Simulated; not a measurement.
# KF(001) slab, 2 layers: phonon inputs changed, part 2 of 2

Wanted: the effect of changed and faulty phonon settings on KF(001) slab, 2 layers.

DFT LDA, scalar-relativistic, plane waves, PAW; PAW set soft_1.

So far. Step 2 (Modes at Γ): Before it was imposed, the acoustic sum rule was missed by 3.3e-4 eV/Å² and the charge sum rule by 2.8e-5 e. Small misses are needed for a sound result but don't prove that mesh and cutoff are converged. The lowest optical mode is real, 69.3 cm⁻¹.

## (3) The dispersion (continued)

Frequencies (cm⁻¹) solved at each irreducible wavevector; negative means imaginary. Frequencies by wavevector, by row:

```
q in reciprocal lattice units  star  mode 1  mode 2  mode 3  mode 4  mode 10  mode 11  mode 12
                        0 0 0     1       0       0       0    69.3    239.9    239.9    284.3
                     0 0.25 0     4    36.2    88.3   107.2   116.2    229.2    282.9    318.8
                     0 -0.5 0     2    86.4    86.4   137.7   137.7    213.2      284      284
                  0.25 0.25 0     4    45.9      77   115.7     121      246    256.9    280.5
                  0.25 -0.5 0     4    76.4    76.4     131     131    238.1    259.8    259.8
                  -0.5 -0.5 0     1    67.8    67.8   107.5   107.5    246.5    250.9    250.9
```

Symmetry leaves 6 wavevectors to solve. The lowest mode among them, the acoustic zeros apart, lies at q = (0, 0.25, 0) and is real, 36.2 cm⁻¹. Between them the interpolated path dips to 6i cm⁻¹.

## (4) Test: Raman on, field off

The change under test: Raman on, field off. Against the base run the input also has no q mesh and a cap on SCF iterations.

This step: DFT LDA, scalar-relativistic, plane waves, PAW.

input.yaml reads:

```yaml
crystal:
  lattice:
    - [2.5329765977, 2.5329765977, 0.0]
    - [-2.5329765977, 2.5329765977, 0.0]
    - [0.0, 0.0, 29.1500029]
  atoms:
    - { symbol: F, position: [0.5, 0.5, 0.2262840388] }
    - { symbol: F, position: [0.0, 0.0, 0.3114517567] }
    - { symbol: K, position: [0.0, 0.0, 0.2242109614] }
    - { symbol: K, position: [0.5, 0.5, 0.3135248341] }
  periodic: [true, true, false]
kpoints:
  mp_grid: { grid: [8, 8, 1] }
hamiltonian:
  xc: lda
  pseudopotentials: { kind: paw, paw: { folder: soft_1 }, xc_functional: pbe }
scf:
  occupations: { method: fixed }
  max_iter: 70
output:
  eigenvalues: true
phonons:
  method: dfpt
  dielectric: false
  raman: true
```

Started as:

```sh
$ dft run input.yaml --threads 8 --pin off --max-ram 16384MiB --backend cpu --events-out ev --progress --plain --runs-dir out
```

Numbers of over 12 decimals in the logs are rounded to 6 here.

Output:

```text
Error: invalid value for `phonons.raman`: set without dielectric: true under method: dfpt — Raman tensors are formed of the response to a field; remove raman, or set dielectric: true
```

It took 0.02 s on 8 threads of AMD EPYC 9B45 (Zen 5), shared host; peak memory 0.045 GiB.

The program refused the input before any cycle.

The program's message: “Error: invalid value for `phonons.raman`: set without dielectric: true under method: dfpt — Raman tensors are formed of the response to a field; remove raman, or set dielectric: true”

The fault put into the input: Raman tensors without the field response.

## (5) Test: symmetry off

The change under test: symmetry off. The result should not change, only the cost. Against the base run the input also has no q mesh.

This step: DFT LDA, scalar-relativistic, plane waves, PAW; PAW set soft_1.

input.yaml: that of step 4 with these lines changed.

```diff
@@ -10,2 +10,3 @@
     - { symbol: K, position: [0.5, 0.5, 0.3135248341] }
+  symmetry: { detect: false }
   periodic: [true, true, false]
@@ -18,3 +19,2 @@
   occupations: { method: fixed }
-  max_iter: 70
 output:
@@ -23,3 +23 @@
   method: dfpt
-  dielectric: false
-  raman: true
```

Output:

```text
[...]
Crystal: 4 atoms, lattice volume = 374.051 Å³
Basis set: ecut = 420 eV, 7269 PW (Γ), exchange–correlation on 48×48×400 points (8 copies of the dense FFT grid, shifted against one another)
Bands: 20, of which v1, the nominal top of the filled ones, is band 16 counted from 1 (15 counted from 0)
Symmetry: 1 space group operations
k-points: 34 of 64 (time reversal used)
[...]
SCF iter   1: F=—  HF=-4588.401753 eV  |F-HF|=—  |Δ(HF+E_count)|=         —  Δρ=4.28e-2  dr2=8.73e0  ethr=3.10e-3  ⟨swp⟩=8.8  Hψ=4240  notcnv=0  defer=57
[...]
SCF iter  11: F=-4585.135340 eV  HF=-4585.135340 eV  |F-HF|=2.33e-10  |Δ(HF+E_count)|=   1.54e-9  Δρ=1.18e-7  dr2=4.07e-11  ethr=1.00e-12  ⟨swp⟩=15.1  Hψ=6634  notcnv=0
SCF 1 converged in 11 iterations: F = -4585.135340 eV  dr2 = 4.07e-11
[...]
SCF converged after 11 iterations
Free energy (F): -4585.135340 eV
[...]
Internal energy: -4585.135340 eV  (E = F + TS)
E sigma→0 (E₀):  -4585.135340 eV
Fermi energy:    -6.336865 eV
[...]
--- Band table (eV; the first three rows and the last of 34) ---
  k-point 0: bands = [... 12 lower, -6.3666, -6.3666, -6.3369, -6.3369, -0.8614 (-0.8616°), -0.4945 (-0.4962°), 0.3840, 0.5036]
  k-point 1: bands = [... 12 lower, -6.4758, -6.4683, -6.4374, -6.4129, -0.6467 (-0.6469°), -0.3189 (-0.3206°), 0.5785, 0.6851]
  k-point 2: bands = [... 12 lower, -6.6821, -6.6082, -6.6065, -6.5930, -0.0535 (-0.0538°), 0.1958 (0.1944°), 1.1472, 1.2247]
  k-point 33: bands = [... 12 lower, -6.4610, -6.4610, -6.3671, -6.3671, 2.2055, 2.2055, 3.7931, 3.7931]
  ° read free of the cell's end (the report's vacuum.weakly_bound_levels)
[...]
k mesh reduced under 1 symmetry operation, with k and −k counted as one. Each operation leaves every solved perturbation unchanged. A smaller set is not used because the run's symmetry group and k mesh have no further operation
  ASR residual: 6.622e-5 → 0.000e0 eV/Å²; symmetrization residual: 2.031e-6 eV/Å²
  ASR residual per site (eV/Å²): 6.54e-5 2.34e-5 6.09e-5 6.62e-5
[...]
non-analytic LO–TO correction: not included (Born effective charges unavailable; polar crystals: no LO–TO splitting at Γ)
```

Wall time 19 s (8 threads); peak memory 1.3 GiB.

Numbers from this step:

```yaml
sum_rule_residual_before_enforcement: 6.62e-5 eV/Å²
```

Without the LO-TO term. Patterns of degenerate modes are one choice out of their space. The modes at Γ (shares of kinetic energy by element, %):

```
mode  frequency (cm⁻¹)  symmetry  F %  K %
   1               0.0  acoustic   33   67
   2               0.0  acoustic   33   67
   3               0.0  acoustic   33   67
   4              69.3        Eg   33   67
   5              69.3        Eg   33   67
   6             161.8       A1g    0  100
   7             191.7       A1g  100    0
   8             236.9        Eu   67   33
   9             236.9        Eu   67   33
  10             239.9        Eg   67   33
  11             239.9        Eg   67   33
  12             284.3       A2u   67   33
```

With symmetry off the modes at Γ move by less than 0.1 cm⁻¹.

## (6) Outcome

```
highest optical mode at the zone centre (no LO-TO term), base         : 284 cm⁻¹
lowest optical zone-centre mode, base                                 : 69.3 cm⁻¹
highest optical mode at the zone centre (no LO-TO term), symmetry off : 284 cm⁻¹
lowest optical zone-centre mode, symmetry off                         : 69.3 cm⁻¹
```

**Reading.** With Raman on, field off the run was refused at the start: Raman tensors without the field response. With symmetry off the modes at Γ move by less than 0.1 cm⁻¹. In a sheet or slab the interpolated bending branch near Γ is rough, since the rotational sum rule isn't imposed. The interpolation holds no dipole term, so the longitudinal optical branches lack the steep rise from Γ that a polar sheet shows. Dielectric tensors refer to the cell with its vacuum. The PAW files were made for PBE and serve the other functionals too. The starting cell was built on a prototype and not taken from a measurement. These are harmonic frequencies at zero temperature: anharmonic shifts, linewidths and thermal expansion are left out.

[Logs are printed without paths, hosts, clocks, repeated set-up lines and the standing remarks that a program may print on its own settings, such as how far it seeks lower states.]

[Hosts, paths, dates, database ids (printed as entryN), source tags and the programs' standing remarks are cut or masked in the printed files.]
